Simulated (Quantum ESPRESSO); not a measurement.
# 1T-ZrSSe, 1 layer: a series in the field along the normal, part 2 of 4

Aim: how the results for 1T-ZrSSe, 1 layer change with the field along the normal.

Quantum ESPRESSO 7.5; plane-wave DFT, PBE, PseudoDojo fully relativistic norm-conserving pseudopotentials.

So far. Step 2 (Variable-cell relaxation of the reference):  The last row is no step: it is a fresh SCF in the final cell with a new plane-wave basis, +0 meV from the row before.

**3. Self-consistent run, 0 V/Å**

The self-consistent run of this member.

Level of this step: plane-wave DFT, PBE, PseudoDojo fully relativistic norm-conserving pseudopotentials (Quantum ESPRESSO 7.5).

The input, m0.scf.in:

```
&control
  prefix = 'm0.scf'
  outdir = './out'
  pseudo_dir = './pseudo'
  calculation = 'scf'
  tprnfor = .true.
  tefield = .true.
  dipfield = .true.
/
&system
  ibrav = 0
  nat = 3
  ntyp = 3
  ecutwfc = 78
  ecutrho = 312
  occupations = 'smearing'
  smearing = 'fd'
  degauss = 0.002
  edir = 3
  emaxpos = 0.97
  eopreg = 0.04
  eamp = 0.0
  noncolin = .true.
  lspinorb = .true.
  nbnd = 40
/
&electrons
  conv_thr = 1e-09
  mixing_beta = 0.4
  electron_maxstep = 120
  mixing_mode = 'plain'
/
ATOMIC_SPECIES
  Se  78.9710  Se.dojo-fr-pbe-0.4-standard.upf
  Zr  91.2240  Zr.dojo-fr-pbe-0.4-standard.upf
  S   32.0600  S.dojo-fr-pbe-0.4-standard.upf
CELL_PARAMETERS angstrom
  3.70096212500000 0.00000000000000 0.00000000000000
  -1.85048106300000 3.20512721900000 0.00000000000000
  0.00000000000000 0.00000000000000 20.30225778000000
ATOMIC_POSITIONS crystal
  Se  0.666666666700 0.333333333300 0.424920278500
  Zr  0.000000000000 0.000000000000 0.506104437700
  S   0.333333333300 0.666666666700 0.575060904100
K_POINTS automatic
  6 6 1 0 0 0
```

The run is started by

```
$ OMP_NUM_THREADS=1 mpirun -n 4 pw.x -nk 2 -in m0.scf.in > m0.scf.out
```

What it wrote:

```text
[banner, memory and clock lines left out]
Program PWSCF v.7.5 starts
[citation notice left out]

[...]
bravais-lattice index     =            0
     lattice parameter (alat)  =       6.9938  a.u.
     unit-cell volume          =    1625.1777 (a.u.)^3
     number of atoms/cell      =            3
     number of atomic types    =            3
     number of electrons       =        34.00
     number of Kohn-Sham states=           40
     kinetic-energy cutoff     =      78.0000  Ry
     charge density cutoff     =     312.0000  Ry
     scf convergence threshold =      1.0E-09
     mixing beta               =       0.4000
     number of iterations used =            8  plain     mixing
     Exchange-correlation= PBE
                           (   1   4   3   4   0   0   0)
     Non magnetic calculation with spin-orbit

[...]
PseudoPot. # 1 for Se read from file:
     ./pseudo/Se.dojo-fr-pbe-0.4-standard.upf
     Pseudo is Norm-conserving + core correction, Zval = 16.0
     Generated using ONCVPSP code by D. R. Hamann
     Using radial grid of 1214 points, 10 beta functions with:
                l(1) =   0
                l(2) =   0
                l(3) =   1
                l(4) =   1
                l(5) =   1
                l(6) =   1
                l(7) =   2
                l(8) =   2
                l(9) =   2
               l(10) =   2

     PseudoPot. # 2 for Zr read from file:
     ./pseudo/Zr.dojo-fr-pbe-0.4-standard.upf
     Pseudo is Norm-conserving + core correction, Zval = 12.0
     Generated using ONCVPSP code by D. R. Hamann
     Using radial grid of 1622 points, 10 beta functions with:
                l(1) =   0
                l(2) =   0
                l(3) =   1
                l(4) =   1
                l(5) =   1
                l(6) =   1
                l(7) =   2
                l(8) =   2
                l(9) =   2
               l(10) =   2

     PseudoPot. # 3 for S  read from file:
     ./pseudo/S.dojo-fr-pbe-0.4-standard.upf
     Pseudo is Norm-conserving + core correction, Zval =  6.0
     Generated using ONCVPSP code by D. R. Hamann
     Using radial grid of 1146 points, 10 beta functions with:
                l(1) =   0
                l(2) =   0
                l(3) =   1
                l(4) =   1
                l(5) =   1
                l(6) =   1
                l(7) =   2
                l(8) =   2
                l(9) =   2
               l(10) =   2

     atomic species   valence    mass     pseudopotential
     Se               16.00    78.97100     Se( 1.00)
     Zr               12.00    91.22400     Zr( 1.00)
     S                 6.00    32.06000     S ( 1.00)

     No symmetry found

[...]
number of k points=    20  Fermi-Dirac smearing, width (Ry)=  0.0020
[...]
Dense  grid:   151211 G-vectors     FFT dimensions: (  40,  40, 216)

     Initial potential from superposition of free atoms

     starting charge      33.9975, renormalised to      34.0000

     negative rho (up, down):  1.847E-05 0.000E+00

     Adding external electric field

     Computed dipole along edir(3) :
        Dipole                0.0023 Ry au,          0.0059 Debye
        Dipole field          0.0000 Ry au,

        Potential amp.       -0.0013 Ry
        Total length         36.8311 bohr

     Starting wfcs are   46 randomized atomic wfcs

     per-process dynamical memory:   213.0 Mb

     Self-consistent Calculation

     iteration #  1     ecut=    78.00 Ry     beta= 0.40
     Davidson diagonalization with overlap
     ethr =  1.00E-02,  avg # of iterations =  2.0

     Threshold (ethr) on eigenvalues was too large:
     Diagonalizing with lowered threshold

     Davidson diagonalization with overlap
     ethr =  4.75E-04,  avg # of iterations =  2.0

     negative rho (up, down):  6.666E-06 0.000E+00

     Adding external electric field

     Computed dipole along edir(3) :
        Dipole               -0.0035 Ry au,         -0.0090 Debye
        Dipole field         -0.0000 Ry au,

        Potential amp.        0.0020 Ry
        Total length         36.8311 bohr

     total energy              =    -366.03208357 Ry
     estimated scf accuracy    <       0.16358806 Ry

     iteration #  2     ecut=    78.00 Ry     beta= 0.40
[...]
negative rho (up, down):  2.716E-06 0.000E+00

[...]
Dipole                0.0153 Ry au,          0.0388 Debye
[...]
total energy              =    -366.05265388 Ry
     estimated scf accuracy    <       0.03000616 Ry

     iteration #  3     ecut=    78.00 Ry     beta= 0.40
[...]
negative rho (up, down):  1.086E-06 0.000E+00

[...]
Dipole                0.0068 Ry au,          0.0172 Debye
[...]
total energy              =    -366.05978534 Ry
     estimated scf accuracy    <       0.00632224 Ry

     iteration #  4     ecut=    78.00 Ry     beta= 0.40
[...]
negative rho (up, down):  4.749E-08 0.000E+00

[...]
Dipole                0.0032 Ry au,          0.0080 Debye
[...]
total energy              =    -366.06054485 Ry
     estimated scf accuracy    <       0.00129189 Ry

     iteration #  5     ecut=    78.00 Ry     beta= 0.40
[...]
Dipole                0.0066 Ry au,          0.0168 Debye
[...]
total energy              =    -366.06067962 Ry
     estimated scf accuracy    <       0.00018984 Ry

     iteration #  6     ecut=    78.00 Ry     beta= 0.40
[...]
Dipole                0.0070 Ry au,          0.0178 Debye
[...]
total energy              =    -366.06072055 Ry
     estimated scf accuracy    <       0.00002340 Ry

[...]
iteration #  9     ecut=    78.00 Ry     beta= 0.40
[...]
Dipole                0.0066 Ry au,          0.0169 Debye
[...]
total energy              =    -366.06072823 Ry
     estimated scf accuracy    <       0.00000015 Ry

     iteration # 10     ecut=    78.00 Ry     beta= 0.40
[...]
Dipole                0.0065 Ry au,          0.0165 Debye
[...]
total energy              =    -366.06072827 Ry
     estimated scf accuracy    <       0.00000002 Ry

     iteration # 11     ecut=    78.00 Ry     beta= 0.40
[...]
Dipole                0.0066 Ry au,          0.0167 Debye
[...]
total energy              =    -366.06072827 Ry
     estimated scf accuracy    <       0.00000001 Ry

     iteration # 12     ecut=    78.00 Ry     beta= 0.40
[...]
Dipole                0.0065 Ry au,          0.0166 Debye
[...]
End of self-consistent calculation

          k = 0.0000 0.0000 0.0000 ( 18779 PWs)   bands (ev):

   -50.8374 -50.8374 -48.7242 -48.7242 -48.7141 -48.7141 -47.8325 -47.8325
   -47.8258 -47.8258 -47.8178 -47.8178 -30.0233 -30.0233 -28.3048 -28.3048
   -28.2086 -28.2086 -14.4587 -14.4587 -13.4458 -13.4458  -5.6952  -5.6952
    -4.4432  -4.4432  -4.3981  -4.3981  -2.7958  -2.7958  -1.6438  -1.6438
    -1.4256  -1.4256  -0.3222  -0.3222  -0.3170  -0.3170   0.4325   0.4325

          k = 0.0000 0.1925 0.0000 ( 18857 PWs)   bands (ev):

   -50.8335 -50.8335 -48.7241 -48.7241 -48.7141 -48.7140 -47.8324 -47.8324
   -47.8257 -47.8257 -47.8178 -47.8177 -30.0404 -30.0378 -28.3154 -28.3104
   -28.2451 -28.2439 -14.2062 -14.2022 -13.4520 -13.4494  -5.3704  -5.3694
    -4.9108  -4.8826  -4.3047  -4.3008  -3.1944  -3.1101  -2.4430  -2.2784
    -2.1542  -2.1179  -0.3427  -0.3367   0.4402   0.4437   0.8530   0.8603

[...]
the Fermi energy is    -1.1937 ev

!    total energy              =    -366.06072827 Ry
     estimated scf accuracy    <          6.6E-10 Ry
     smearing contrib. (-TS)   =      -0.00000045 Ry
     internal energy E=F+TS    =    -366.06072783 Ry

     The total energy is F=E-TS. E is the sum of the following terms:
     one-electron contribution =   -1514.06680065 Ry
     hartree contribution      =     753.76925035 Ry
     xc contribution           =     -74.81309366 Ry
     ewald contribution        =     469.04991580 Ry
     electric field correction =       0.00000033 Ry

     convergence has been achieved in  12 iterations

     Forces acting on atoms (cartesian axes, Ry/au):

     atom    1 type  1   force =     0.00000020    0.00000005   -0.00275174
     atom    2 type  2   force =    -0.00000016   -0.00000005   -0.00083595
     atom    3 type  3   force =    -0.00000004   -0.00000000    0.00358769

     Total force =     0.004598     Total SCF correction =     0.000121

[...]
```

It took 3.1 min on 4 MPI ranks of Arm Neoverse V1, shared host; peak memory 1.4 GiB; 12 min of CPU time.

This step gave:

```
free energy                          : -4980.5099 eV
Fermi energy                         : -1.194 eV
dipole along the normal              : 0.003456 e·Å
valence top, on the run's zero       : -1.426 eV
conduction bottom, on the run's zero : -0.9318 eV
gap by band count                    : 0.4939 eV
```

**4. Electrostatic potential, 0 V/Å**

plot_num = 11 writes the bare and Hartree potential, from which vacuum levels or, in a crystal, the mean potential are read.

The input, m0.pot.in:

```
&inputpp
  prefix = 'm0.scf'
  outdir = './out'
  filplot = 'm0.pot.dat'
  plot_num = 11
/
```

The run is started by

```
$ OMP_NUM_THREADS=1 mpirun -n 4 pp.x -in m0.pot.in > m0.pot.out
```

What it wrote:

```text
[banner, memory and clock lines left out]
Program POST-PROC v.7.5 starts

          URL

     ./out/m0.scf.save/

     IMPORTANT: XC functional enforced from input :
     Exchange-correlation= PBE
                           (   1   4   3   4   0   0   0)
     Any further DFT definition will be discarded
     Please, verify this is what you really want

     Adding external electric field

     Computed dipole along edir(3) :
        Dipole                0.0065 Ry au,          0.0166 Debye
        Dipole field          0.0001 Ry au,

        Potential amp.       -0.0037 Ry
        Total length         36.8311 bohr

     Calling punch_plot, plot_num =  11

     Adding external electric field

     Computed dipole along edir(3) :
        Dipole                0.0065 Ry au,          0.0166 Debye
        Dipole field          0.0001 Ry au,

        Potential amp.       -0.0037 Ry
        Total length         36.8311 bohr

     Writing data to file  m0.pot.dat
     Message from routine chdens:
     namelist plot not found or invalid, exiting
```

Run time: 1 s. Hardware: 4 MPI ranks; peak memory 0.09 GiB; 3.8 s of CPU time.

Read from the output:

* slope of the potential above: 9.61e-6 eV/Å
* upper vacuum line continued to the top atoms, over the valence top: 5.636 eV
* slope of the potential below: -1.15e-5 eV/Å
* lower vacuum line continued to the bottom atoms, over the valence top: 5.689 eV
* vacuum level at the upper face over the valence top of the mesh: 5.636 eV
* vacuum level at the lower face over the valence top of the mesh: 5.689 eV

Electrostatic potential energy of an electron, with the sawtooth; zero at the highest filled level of the SCF mesh. The potential energy, planar mean by z:

z (Å), potential energy, planar mean (eV) and a bar from the least value:
```
      0.0        5.7 ##############################
      0.5        5.7 ##############################
      1.0        5.7 ##############################
      1.5        5.7 ##############################
      2.0        5.7 ##############################
      2.5        5.7 ##############################
      3.0        5.7 ##############################
      3.5        5.7 ##############################
      4.0        5.7 ##############################
      4.5        5.7 ##############################
      5.0        5.7 ##############################
      5.5        5.7 ##############################
      6.0        5.7 ##############################
      6.5        5.6 ##############################
      7.0        5.4 ##############################
      7.5        4.2 ############################
      8.0       -0.7 ######################
      8.5       -8.5 ############
      9.0       -7.0 ##############
      9.5       -4.9 ################
     10.0      -16.1 ##
     10.5      -17.6 
     11.0       -6.9 ##############
     11.5       -9.4 ###########
     12.0       -5.3 ################
     12.5        2.8 ##########################
     13.0        5.0 #############################
     13.5        5.5 ##############################
     14.0        5.6 ##############################
     14.5        5.6 ##############################
     15.0        5.6 ##############################
     15.5        5.6 ##############################
     16.0        5.6 ##############################
     16.5        5.6 ##############################
     17.0        5.6 ##############################
     17.5        5.6 ##############################
     18.0        5.6 ##############################
     18.5        5.6 ##############################
     19.0        5.6 ##############################
     19.5        5.6 ##############################
     20.0        5.7 ##############################
```

(Continued in part 3 of 4.)

[Logs are printed without paths, hosts, clocks, repeated set-up lines and the standing remarks that a program may print on its own settings, such as how far it seeks lower states.]

[Hosts, paths, dates, database ids (printed as entryN), source tags and the programs' standing remarks are cut or masked in the printed files.]

[Maps of the electrostatic potential energy from the unnamed code leave out the sawtooth potential of an applied field or a dipole correction, so their vacuum need not be flat; planar profiles and work functions include it.]
